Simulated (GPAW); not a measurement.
## STM contrast on RhI3 monolayer

The cell holds 8 atoms: 6 I and 2 Rh. Its edges and angles: a = 6.946 Å, b = 6.946 Å, c = 21.031 Å, α = 90.0°, β = 90.0°, γ = 120.0°. Vacuum lies along c.

- method: GPAW, PAW setups; slab in vacuum (and 1 further level or step)
- program: GPAW 26.7.0
- settings of one run: mode pw, cutoff 400 eV, PBE, k mesh (6, 6), fermi-dirac smearing, smearing width 0.05 eV, nbands 160, dipole on, probe 6.8 Å, height 4 Å, vac 9 Å, STM (-0.5, 0.5) V
- cost: 2 runs, 39 min in all on 1 thread of Intel Xeon Platinum 8488C (Sapphire Rapids), shared host (the runs of this entry)
- notes: The layer’s cell and atoms come from the relaxation; spin-orbit coupling and temperature are left out.
- work function, both faces (Fermi level placed in the gap by the smearing): 4.98 eV
- ionisation energy from the upper face (highest filled level on the mesh): 5.60 eV
- electron affinity from the upper face (lowest empty Kohn-Sham level on the mesh): 4.35 eV
- dipole along the normal: 2.4e-4 e Å, near the numerical noise

With plane waves and PBE the ionisation energy from the upper face is 5.60 eV and the Kohn-Sham electron affinity 4.35 eV. The levels nearest the Fermi level on the mesh lie 1.25 eV apart, so the slab is gapped there: the smearing puts the Fermi level inside the gap, and from either face the ionisation energy is the work function plus 0.62 eV. Both are Kohn-Sham levels on the mesh, and semilocal gaps are too small, so the affinity tends to come out too large and the ionisation energy too small.

[Hosts, paths, dates, database ids (printed as entryN), source tags and the programs' standing remarks are cut or masked in the printed files.]
